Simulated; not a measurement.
# TaN/AlN/NbN: conductance against the thickness of the layer, part 5 of 7

Wanted: T(E), the conductance and its decay constant for TaN/AlN/NbN. The lower electrode is TaN rock salt(111), the upper one NbN rock salt(111); the barrier is AlN zinc blende(111) (whole bilayers). In the first transport cell, after relaxation, the nearest pair of electrode and barrier is Ta–N at 2.07 Å, along the normal, at the lower face and N–Al at 1.89 Å, along the normal, at the upper one. All share a net of side 3.118 Å, which strains the lower electrode by -0.2 %, the upper one by -0.2 % and the barrier by +0.2 %, against typed lattice constants near PBE's. The first steps treat the bulk electrodes alone.

PBE DFT, plane waves, PAW files (the session's first sound run).

So far, transmission at the Fermi level (a spin, zone mean): step 5 (T(E) of the junction) 0.00246; step 6 (conductance on a fine mesh, atomic planes in the barrier 4, gap between the …) 0.0298; step 7 (conductance, 36 atoms) 0.00226. Also channels of the lower lead: step 5 1.88; step 7 1.83.

## (8) Conductance on a fine mesh, atomic planes in the barrier 8, gap between the electrodes 12.15 Å

Level of this step: PBE DFT, plane waves, PAW files; ballistic transmission by layer matching between semi-infinite leads.

System of this step: TaN/AlN/NbN. The cell holds 38 atoms: 8 Ta, 19 N, 4 Al and 7 Nb. Cell: a = 3.118 Å, b = 3.118 Å, c = 61.885 Å, α = 90.0°, β = 90.0°, γ = 120.0°. Regions: left electrode, 15 atoms (8 Ta and 7 N); barrier, 8 atoms (4 N and 4 Al); right electrode, 15 atoms (8 N and 7 Nb). Vacuum lies along c.

Barrier layers are added or taken out in the middle, and the relaxed faces stay.

The input, input.yaml:

```yaml
crystal:
  lattice:
    - [3.118, 0.0, 0.0]
    - [-1.559, 2.700267209, 0.0]
    - [0.0, 0.0, 61.8845043338]
  atoms:
    - { symbol: Ta, position: [0.33333333, 0.66666667, 0.1131139382] }
    - { symbol: "N", position: [0.66666667, 0.33333333, 0.1337465718] }
    - { symbol: Ta, position: [0.0, 0.0, 0.1543792054] }
    - { symbol: "N", position: [0.33333333, 0.66666667, 0.175011839] }
    - { symbol: Ta, position: [0.66666667, 0.33333333, 0.1956444725] }
    - { symbol: "N", position: [0.0, 0.0, 0.2162771061] }
    - { symbol: Ta, position: [0.33333333, 0.66666667, 0.2369097397] }
    - { symbol: "N", position: [0.66666667, 0.33333333, 0.2575423733] }
    - { symbol: Ta, position: [0.0, 0.0, 0.2781750068] }
    - { symbol: "N", position: [0.33333333, 0.66666667, 0.2988076404] }
    - { symbol: Ta, position: [0.66666667, 0.33333333, 0.319440274] }
    - { symbol: "N", position: [0.0, 0.0, 0.3400729076] }
    - { symbol: Ta, position: [0.33333333, 0.66666667, 0.3607055411] }
    - { symbol: "N", position: [0.66666667, 0.33333333, 0.3813381747] }
    - { symbol: Ta, position: [0.0, 0.0, 0.4032576943] }
    - { symbol: "N", position: [0.0, 0.0, 0.436722605] }
    - { symbol: Al, position: [0.33333333, 0.66666667, 0.4460722114] }
    - { symbol: "N", position: [0.33333333, 0.66666667, 0.477013505] }
    - { symbol: Al, position: [0.66666667, 0.33333333, 0.4871552532] }
    - { symbol: "N", position: [0.66666667, 0.33333333, 0.5180546614] }
    - { symbol: Al, position: [0.0, 0.0, 0.5281964096] }
    - { symbol: "N", position: [0.0, 0.0, 0.5590958177] }
    - { symbol: Al, position: [0.33333333, 0.66666667, 0.5691232769] }
    - { symbol: "N", position: [0.33333333, 0.66666667, 0.5996651503] }
    - { symbol: Nb, position: [0.66666667, 0.33333333, 0.6180553853] }
    - { symbol: "N", position: [0.0, 0.0, 0.6387346681] }
    - { symbol: Nb, position: [0.33333333, 0.66666667, 0.6594139509] }
    - { symbol: "N", position: [0.66666667, 0.33333333, 0.6800932337] }
    - { symbol: Nb, position: [0.0, 0.0, 0.7007725165] }
    - { symbol: "N", position: [0.33333333, 0.66666667, 0.7214517993] }
    - { symbol: Nb, position: [0.66666667, 0.33333333, 0.7421310821] }
    - { symbol: "N", position: [0.0, 0.0, 0.7628103649] }
    - { symbol: Nb, position: [0.33333333, 0.66666667, 0.7834896477] }
    - { symbol: "N", position: [0.66666667, 0.33333333, 0.8041689305] }
    - { symbol: Nb, position: [0.0, 0.0, 0.8248482134] }
    - { symbol: "N", position: [0.33333333, 0.66666667, 0.8455274962] }
    - { symbol: Nb, position: [0.66666667, 0.33333333, 0.866206779] }
    - { symbol: "N", position: [0.0, 0.0, 0.8868860618] }
kpoints:
  mp_grid: { grid: [12, 12, 1] }
scf:
  occupations: { method: fermi_dirac, width: 0.1 }
  max_iter: 150
hamiltonian:
  xc: pbe
output:
  transmission:
    kmesh: [30, 30]
    e_range: [-0.26, 0.27]
    de: 0.0375
    leads: [[6, 8], [30, 32]]
```

Started as:

```sh
$ dft run input.yaml --threads 4 --pin off --max-ram 12288MiB --backend cpu --events-out ev --progress --plain --runs-dir out
```

Numbers of over 12 decimals in the logs are rounded to 6 here.

Log:

```text
[...]
Crystal: 38 atoms, lattice volume = 521.032 Å³
Basis set: ecut = 420 eV, 10107 PW (Γ)
Bands: 189, of which v1, the nominal top of the filled ones, is band 151 counted from 1 (150 counted from 0)
Symmetry: 6 space group operations
[...]
k-points: 19 of 144 (time reversal used)
[...]
channels       : 1.833333e0 a spin
[...]
slowest decay  : 0.0274 /Å at (0.3333, 0.3333)
[...]
filled         : 20.6 meV under the level at which it is neutral
    channels       : 1.788889e0 a spin
[...]
slowest decay  : 0.0057 /Å at (0.2333, 0.1667)
  junction   : crystal 0 to crystal 1, 17.09 to 45.80 Å
    transmission   : 5.460034e-4 a spin
[...]
resistance     : 1.7363e0 Ω µm² beyond half of each lead's own
[key lines of the parts left out:]
SCF converged after 11 iterations
Free energy (F): -120804.100648 eV
Fermi energy:    12.966743 eV
```

It took 3.8 min on 4 threads of Intel Xeon Platinum 8259CL at 2.50GHz (Skylake/Cascade Lake), shared host; peak memory 2.9 GiB.

One spin. Transmission, zone mean against energy, zero at the Fermi level:

```csv
energy (eV),"transmission, zone mean"
-0.260,1.2e-4
-0.223,1.4e-4
-0.185,1.6e-4
-0.147,2.0e-4
-0.110,2.5e-4
-0.072,3.2e-4
-0.035,4.1e-4
0.003,5.5e-4
0.040,8.3e-4
0.077,0.00129
0.115,0.00195
0.152,0.00172
0.190,8.9e-4
0.228,5.2e-4
0.265,3.6e-4
```

G = 5.8e11 S/m² (1/G = 1.74 Ω µm²), 0.25 times the step before of this kind. The largest error estimate is 59 %, from the leads' potential steps. In the worse lead the potential repeats within 24.2 meV, which the program lets pass, though it still puts 59 % of error on the junction's conductance through them.

## (9) Conductance, atomic planes in the barrier 12, gap between the electrodes 17.23 Å

System of this step: TaN/AlN/NbN. The cell holds 42 atoms: 8 Ta, 21 N, 6 Al and 7 Nb. Its edges and angles: a = 3.118 Å, b = 3.118 Å, c = 66.964 Å, α = 90.0°, β = 90.0°, γ = 120.0°. Regions: left electrode, 15 atoms (8 Ta and 7 N); barrier, 12 atoms (6 N and 6 Al); right electrode, 15 atoms (8 N and 7 Nb). Vacuum lies along c.

Barrier layers are added or taken out in the middle, and the relaxed faces stay.

The input, input.yaml:

```yaml
crystal:
  lattice:
    - [3.118, 0.0, 0.0]
    - [-1.559, 2.700267209, 0.0]
    - [0.0, 0.0, 66.9641275662]
  atoms:
    - { symbol: Ta, position: [0.33333333, 0.66666667, 0.1045335802] }
    - { symbol: "N", position: [0.66666667, 0.33333333, 0.1236011071] }
    - { symbol: Ta, position: [0.0, 0.0, 0.142668634] }
    - { symbol: "N", position: [0.33333333, 0.66666667, 0.1617361608] }
    - { symbol: Ta, position: [0.66666667, 0.33333333, 0.1808036877] }
    - { symbol: "N", position: [0.0, 0.0, 0.1998712146] }
    - { symbol: Ta, position: [0.33333333, 0.66666667, 0.2189387415] }
    - { symbol: "N", position: [0.66666667, 0.33333333, 0.2380062683] }
    - { symbol: Ta, position: [0.0, 0.0, 0.2570737952] }
    - { symbol: "N", position: [0.33333333, 0.66666667, 0.2761413221] }
    - { symbol: Ta, position: [0.66666667, 0.33333333, 0.295208849] }
    - { symbol: "N", position: [0.0, 0.0, 0.3142763758] }
    - { symbol: Ta, position: [0.33333333, 0.66666667, 0.3333439027] }
    - { symbol: "N", position: [0.66666667, 0.33333333, 0.3524114296] }
    - { symbol: Ta, position: [0.0, 0.0, 0.3726682246] }
    - { symbol: "N", position: [0.0, 0.0, 0.4035946248] }
    - { symbol: Al, position: [0.33333333, 0.66666667, 0.4122350086] }
    - { symbol: "N", position: [0.33333333, 0.66666667, 0.4408292229] }
    - { symbol: Al, position: [0.66666667, 0.33333333, 0.4502016598] }
    - { symbol: "N", position: [0.66666667, 0.33333333, 0.478757166] }
    - { symbol: Al, position: [0.0, 0.0, 0.4881296029] }
    - { symbol: "N", position: [0.0, 0.0, 0.516685109] }
    - { symbol: Al, position: [0.33333333, 0.66666667, 0.5260575459] }
    - { symbol: "N", position: [0.33333333, 0.66666667, 0.5546130521] }
    - { symbol: Al, position: [0.66666667, 0.33333333, 0.563985489] }
    - { symbol: "N", position: [0.66666667, 0.33333333, 0.5925409951] }
    - { symbol: Al, position: [0.0, 0.0, 0.6018078125] }
    - { symbol: "N", position: [0.0, 0.0, 0.6300329051] }
    - { symbol: Nb, position: [0.33333333, 0.66666667, 0.6470281325] }
    - { symbol: "N", position: [0.66666667, 0.33333333, 0.6661387699] }
    - { symbol: Nb, position: [0.0, 0.0, 0.6852494074] }
    - { symbol: "N", position: [0.33333333, 0.66666667, 0.7043600449] }
    - { symbol: Nb, position: [0.66666667, 0.33333333, 0.7234706824] }
    - { symbol: "N", position: [0.0, 0.0, 0.7425813199] }
    - { symbol: Nb, position: [0.33333333, 0.66666667, 0.7616919574] }
    - { symbol: "N", position: [0.66666667, 0.33333333, 0.7808025949] }
    - { symbol: Nb, position: [0.0, 0.0, 0.7999132324] }
    - { symbol: "N", position: [0.33333333, 0.66666667, 0.8190238698] }
    - { symbol: Nb, position: [0.66666667, 0.33333333, 0.8381345073] }
    - { symbol: "N", position: [0.0, 0.0, 0.8572451448] }
    - { symbol: Nb, position: [0.33333333, 0.66666667, 0.8763557823] }
    - { symbol: "N", position: [0.66666667, 0.33333333, 0.8954664198] }
kpoints:
  mp_grid: { grid: [12, 12, 1] }
scf:
  occupations: { method: fermi_dirac, width: 0.1 }
  max_iter: 150
hamiltonian:
  xc: pbe
output:
  transmission:
    kmesh: [30, 30]
    e_range: [-0.26, 0.27]
    de: 0.0375
    leads: [[6, 8], [34, 36]]
```

Log:

```text
[...]
Crystal: 42 atoms, lattice volume = 563.800 Å³
Basis set: ecut = 420 eV, 10939 PW (Γ)
Bands: 201, of which v1, the nominal top of the filled ones, is band 159 counted from 1 (158 counted from 0)
Symmetry: 6 space group operations
[...]
k-points: 19 of 144 (time reversal used)
[...]
channels       : 1.833333e0 a spin
[...]
slowest decay  : 0.0274 /Å at (0.3333, 0.3333)
[...]
filled         : 23.6 meV under the level at which it is neutral
    channels       : 1.802222e0 a spin
[...]
slowest decay  : 0.0061 /Å at (0.2667, 0.1667)
  junction   : crystal 0 to crystal 1, 17.09 to 51.13 Å
    transmission   : 1.319865e-5 a spin
[...]
resistance     : 6.7289e1 Ω µm² beyond half of each lead's own
[key lines of the parts left out:]
SCF converged after 12 iterations
Free energy (F): -122652.521279 eV
Fermi energy:    12.646862 eV
```

The job ended after 5 min (4 threads; peak memory 3.3 GiB; 17 min of CPU time).

One spin. Table of transmission, zone mean by energy, zero at the Fermi level:

```csv
energy (eV),"transmission, zone mean"
-0.260,2.1e-6
-0.223,2.5e-6
-0.185,2.9e-6
-0.147,3.6e-6
-0.110,4.7e-6
-0.072,6.4e-6
-0.035,8.7e-6
0.003,1.3e-5
0.040,2.2e-5
0.077,3.9e-5
0.115,6.7e-5
0.152,6.2e-5
0.190,3.2e-5
0.228,1.9e-5
0.265,1.3e-5
```

G = 1.5e10 S/m² (1/G = 67.3 Ω µm²), 0.026 times the step before of this kind. The largest error estimate is 125 %, from the leads' potential steps. In the worse lead the potential repeats within 63 meV, which the program flags as too much for a lead, so G carries that doubt.

## (10) Conductance on a fine mesh, atomic planes in the barrier 14, gap between the electrodes 19.77 Å

System of this step: TaN/AlN/NbN. The cell holds 44 atoms: 8 Ta, 22 N, 7 Al and 7 Nb. Cell: a = 3.118 Å, b = 3.118 Å, c = 69.504 Å, α = 90.0°, β = 90.0°, γ = 120.0°. Regions: left electrode, 15 atoms (8 Ta and 7 N); barrier, 14 atoms (7 N and 7 Al); right electrode, 15 atoms (8 N and 7 Nb). Vacuum lies along c.

Barrier layers are added or taken out in the middle, and the relaxed faces stay.

The input, input.yaml:

```yaml
crystal:
  lattice:
    - [3.118, 0.0, 0.0]
    - [-1.559, 2.700267209, 0.0]
    - [0.0, 0.0, 69.5039391823]
  atoms:
    - { symbol: Ta, position: [0.33333333, 0.66666667, 0.1007137161] }
    - { symbol: "N", position: [0.66666667, 0.33333333, 0.1190844778] }
    - { symbol: Ta, position: [0.0, 0.0, 0.1374552395] }
    - { symbol: "N", position: [0.33333333, 0.66666667, 0.1558260011] }
    - { symbol: Ta, position: [0.66666667, 0.33333333, 0.1741967628] }
    - { symbol: "N", position: [0.0, 0.0, 0.1925675245] }
    - { symbol: Ta, position: [0.33333333, 0.66666667, 0.2109382862] }
    - { symbol: "N", position: [0.66666667, 0.33333333, 0.2293090478] }
    - { symbol: Ta, position: [0.0, 0.0, 0.2476798095] }
    - { symbol: "N", position: [0.33333333, 0.66666667, 0.2660505712] }
    - { symbol: Ta, position: [0.66666667, 0.33333333, 0.2844213328] }
    - { symbol: "N", position: [0.0, 0.0, 0.3027920945] }
    - { symbol: Ta, position: [0.33333333, 0.66666667, 0.3211628562] }
    - { symbol: "N", position: [0.66666667, 0.33333333, 0.3395336179] }
    - { symbol: Ta, position: [0.0, 0.0, 0.3590501894] }
    - { symbol: "N", position: [0.0, 0.0, 0.3888464778] }
    - { symbol: Al, position: [0.33333333, 0.66666667, 0.3971711248] }
    - { symbol: "N", position: [0.33333333, 0.66666667, 0.4247204499] }
    - { symbol: Al, position: [0.66666667, 0.33333333, 0.4337503994] }
    - { symbol: "N", position: [0.66666667, 0.33333333, 0.4612624308] }
    - { symbol: Al, position: [0.0, 0.0, 0.4702923803] }
    - { symbol: "N", position: [0.0, 0.0, 0.4978044117] }
    - { symbol: Al, position: [0.33333333, 0.66666667, 0.5068343611] }
    - { symbol: "N", position: [0.33333333, 0.66666667, 0.5343463925] }
    - { symbol: Al, position: [0.66666667, 0.33333333, 0.543376342] }
    - { symbol: "N", position: [0.66666667, 0.33333333, 0.5708883734] }
    - { symbol: Al, position: [0.0, 0.0, 0.5799183229] }
    - { symbol: "N", position: [0.0, 0.0, 0.6074303543] }
    - { symbol: Al, position: [0.33333333, 0.66666667, 0.6163585438] }
    - { symbol: "N", position: [0.33333333, 0.66666667, 0.6435522356] }
    - { symbol: Nb, position: [0.66666667, 0.33333333, 0.6599264237] }
    - { symbol: "N", position: [0.0, 0.0, 0.6783387206] }
    - { symbol: Nb, position: [0.33333333, 0.66666667, 0.6967510176] }
    - { symbol: "N", position: [0.66666667, 0.33333333, 0.7151633145] }
    - { symbol: Nb, position: [0.0, 0.0, 0.7335756114] }
    - { symbol: "N", position: [0.33333333, 0.66666667, 0.7519879084] }
    - { symbol: Nb, position: [0.66666667, 0.33333333, 0.7704002053] }
    - { symbol: "N", position: [0.0, 0.0, 0.7888125023] }
    - { symbol: Nb, position: [0.33333333, 0.66666667, 0.8072247992] }
    - { symbol: "N", position: [0.66666667, 0.33333333, 0.8256370961] }
    - { symbol: Nb, position: [0.0, 0.0, 0.8440493931] }
    - { symbol: "N", position: [0.33333333, 0.66666667, 0.86246169] }
    - { symbol: Nb, position: [0.66666667, 0.33333333, 0.8808739869] }
    - { symbol: "N", position: [0.0, 0.0, 0.8992862839] }
kpoints:
  mp_grid: { grid: [12, 12, 1] }
scf:
  occupations: { method: fermi_dirac, width: 0.1 }
  max_iter: 150
hamiltonian:
  xc: pbe
output:
  transmission:
    kmesh: [30, 30]
    e_range: [-0.26, 0.27]
    de: 0.0375
    leads: [[6, 8], [36, 38]]
```

Log:

```text
[...]
Crystal: 44 atoms, lattice volume = 585.184 Å³
Basis set: ecut = 420 eV, 11381 PW (Γ)
Bands: 207, of which v1, the nominal top of the filled ones, is band 163 counted from 1 (162 counted from 0)
Symmetry: 6 space group operations
[...]
k-points: 19 of 144 (time reversal used)
[...]
channels       : 1.846667e0 a spin
[...]
slowest decay  : 0.0274 /Å at (0.3333, 0.3333)
[...]
filled         : 23.7 meV under the level at which it is neutral
    channels       : 1.802222e0 a spin
[...]
slowest decay  : 0.0061 /Å at (0.2667, 0.1667)
  junction   : crystal 0 to crystal 1, 17.09 to 53.67 Å
    transmission   : 2.565498e-6 a spin
[...]
resistance     : 3.5334e2 Ω µm² beyond half of each lead's own
[key lines of the parts left out:]
SCF converged after 12 iterations
Free energy (F): -123576.732639 eV
Fermi energy:    12.504478 eV
```

The job ended after 5.7 min (4 threads; peak memory 3.5 GiB).

One spin. Table of transmission, zone mean by energy, zero at the Fermi level:

```csv
energy (eV),"transmission, zone mean"
-0.260,4.3e-7
-0.223,5.0e-7
-0.185,6.1e-7
-0.147,7.8e-7
-0.110,1.0e-6
-0.072,1.3e-6
-0.035,1.8e-6
0.003,2.6e-6
0.040,4.2e-6
0.077,7.1e-6
0.115,1.2e-5
0.152,1.1e-5
0.190,6.0e-6
0.228,3.6e-6
0.265,2.6e-6
```

G = 2.8e9 S/m² (1/G = 353 Ω µm²), 0.19 times the step before of this kind. The largest error estimate is 117 %, from the leads' potential steps. In the worse lead the potential repeats within 63 meV, which the program flags as too much for a lead, so G carries that doubt.

## (11) Conductance on a fine mesh, atomic planes in the barrier 16, gap between the electrodes 22.31 Å

System of this step: TaN/AlN/NbN. The cell holds 46 atoms: 8 Ta, 23 N, 8 Al and 7 Nb. Its edges and angles: a = 3.118 Å, b = 3.118 Å, c = 72.044 Å, α = 90.0°, β = 90.0°, γ = 120.0°. Regions: left electrode, 15 atoms (8 Ta and 7 N); barrier, 16 atoms (8 N and 8 Al); right electrode, 15 atoms (8 N and 7 Nb). Vacuum lies along c.

Barrier layers are added or taken out in the middle, and the relaxed faces stay.

The input, input.yaml:

```yaml
crystal:
  lattice:
    - [3.118, 0.0, 0.0]
    - [-1.559, 2.700267209, 0.0]
    - [0.0, 0.0, 72.0437507985]
  atoms:
    - { symbol: Ta, position: [0.33333333, 0.66666667, 0.097163181] }
    - { symbol: "N", position: [0.66666667, 0.33333333, 0.1148863046] }
    - { symbol: Ta, position: [0.0, 0.0, 0.1326094283] }
    - { symbol: "N", position: [0.33333333, 0.66666667, 0.1503325519] }
    - { symbol: Ta, position: [0.66666667, 0.33333333, 0.1680556755] }
    - { symbol: "N", position: [0.0, 0.0, 0.1857787992] }
    - { symbol: Ta, position: [0.33333333, 0.66666667, 0.2035019228] }
    - { symbol: "N", position: [0.66666667, 0.33333333, 0.2212250464] }
    - { symbol: Ta, position: [0.0, 0.0, 0.23894817] }
    - { symbol: "N", position: [0.33333333, 0.66666667, 0.2566712937] }
    - { symbol: Ta, position: [0.66666667, 0.33333333, 0.2743944173] }
    - { symbol: "N", position: [0.0, 0.0, 0.2921175409] }
    - { symbol: Ta, position: [0.33333333, 0.66666667, 0.3098406646] }
    - { symbol: "N", position: [0.66666667, 0.33333333, 0.3275637882] }
    - { symbol: Ta, position: [0.0, 0.0, 0.3463923276] }
    - { symbol: "N", position: [0.0, 0.0, 0.3751381854] }
    - { symbol: Al, position: [0.33333333, 0.66666667, 0.3831693574] }
    - { symbol: "N", position: [0.33333333, 0.66666667, 0.4097474659] }
    - { symbol: Al, position: [0.66666667, 0.33333333, 0.4184590758] }
    - { symbol: "N", position: [0.66666667, 0.33333333, 0.4450012053] }
    - { symbol: Al, position: [0.0, 0.0, 0.4537128152] }
    - { symbol: "N", position: [0.0, 0.0, 0.4802549447] }
    - { symbol: Al, position: [0.33333333, 0.66666667, 0.4889665547] }
    - { symbol: "N", position: [0.33333333, 0.66666667, 0.5155086841] }
    - { symbol: Al, position: [0.66666667, 0.33333333, 0.5242202941] }
    - { symbol: "N", position: [0.66666667, 0.33333333, 0.5507624235] }
    - { symbol: Al, position: [0.0, 0.0, 0.5594740335] }
    - { symbol: "N", position: [0.0, 0.0, 0.5860161629] }
    - { symbol: Al, position: [0.33333333, 0.66666667, 0.5947277729] }
    - { symbol: "N", position: [0.33333333, 0.66666667, 0.6212699023] }
    - { symbol: Al, position: [0.66666667, 0.33333333, 0.6298833397] }
    - { symbol: "N", position: [0.66666667, 0.33333333, 0.6561183522] }
    - { symbol: Nb, position: [0.0, 0.0, 0.6719152889] }
    - { symbol: "N", position: [0.33333333, 0.66666667, 0.6896784835] }
    - { symbol: Nb, position: [0.66666667, 0.33333333, 0.7074416782] }
    - { symbol: "N", position: [0.0, 0.0, 0.7252048728] }
    - { symbol: Nb, position: [0.33333333, 0.66666667, 0.7429680674] }
    - { symbol: "N", position: [0.66666667, 0.33333333, 0.760731262] }
    - { symbol: Nb, position: [0.0, 0.0, 0.7784944566] }
    - { symbol: "N", position: [0.33333333, 0.66666667, 0.7962576513] }
    - { symbol: Nb, position: [0.66666667, 0.33333333, 0.8140208459] }
    - { symbol: "N", position: [0.0, 0.0, 0.8317840405] }
    - { symbol: Nb, position: [0.33333333, 0.66666667, 0.8495472351] }
    - { symbol: "N", position: [0.66666667, 0.33333333, 0.8673104297] }
    - { symbol: Nb, position: [0.0, 0.0, 0.8850736244] }
    - { symbol: "N", position: [0.33333333, 0.66666667, 0.902836819] }
kpoints:
  mp_grid: { grid: [12, 12, 1] }
scf:
  occupations: { method: fermi_dirac, width: 0.1 }
  max_iter: 150
hamiltonian:
  xc: pbe
output:
  transmission:
    kmesh: [30, 30]
    e_range: [-0.26, 0.27]
    de: 0.0375
    leads: [[6, 8], [38, 40]]
```

Log:

```text
[...]
Crystal: 46 atoms, lattice volume = 606.568 Å³
Basis set: ecut = 420 eV, 11785 PW (Γ)
Bands: 213, of which v1, the nominal top of the filled ones, is band 167 counted from 1 (166 counted from 0)
Symmetry: 6 space group operations
[...]
k-points: 19 of 144 (time reversal used)
[...]
channels       : 1.846667e0 a spin
[...]
slowest decay  : 0.0274 /Å at (0.3333, 0.3333)
[...]
filled         : 23.7 meV under the level at which it is neutral
    channels       : 1.802222e0 a spin
[...]
slowest decay  : 0.0061 /Å at (0.2667, 0.1667)
  junction   : crystal 0 to crystal 1, 17.09 to 56.21 Å
    transmission   : 4.186152e-7 a spin
[...]
resistance     : 2.0172e3 Ω µm² beyond half of each lead's own
[key lines of the parts left out:]
SCF converged after 13 iterations
Free energy (F): -124500.943650 eV
Fermi energy:    12.372199 eV
```

Wall time 6.5 min (4 threads); peak memory 3.7 GiB; 23 min of CPU time.

G = 5.0e8 S/m² (1/G = 2017 Ω µm²), 0.18 times the step before of this kind. The largest error estimate is 130 %, from the leads' potential steps. In the worse lead the potential repeats within 63 meV, which the program flags as too much for a lead, so G carries that doubt.

[end of part 5 of 7]

[Logs are printed without paths, hosts, clocks, repeated set-up lines and the standing remarks that a program may print on its own settings, such as how far it seeks lower states.]

[Hosts, paths, dates, database ids (printed as entryN), source tags and the programs' standing remarks are cut or masked in the printed files.]
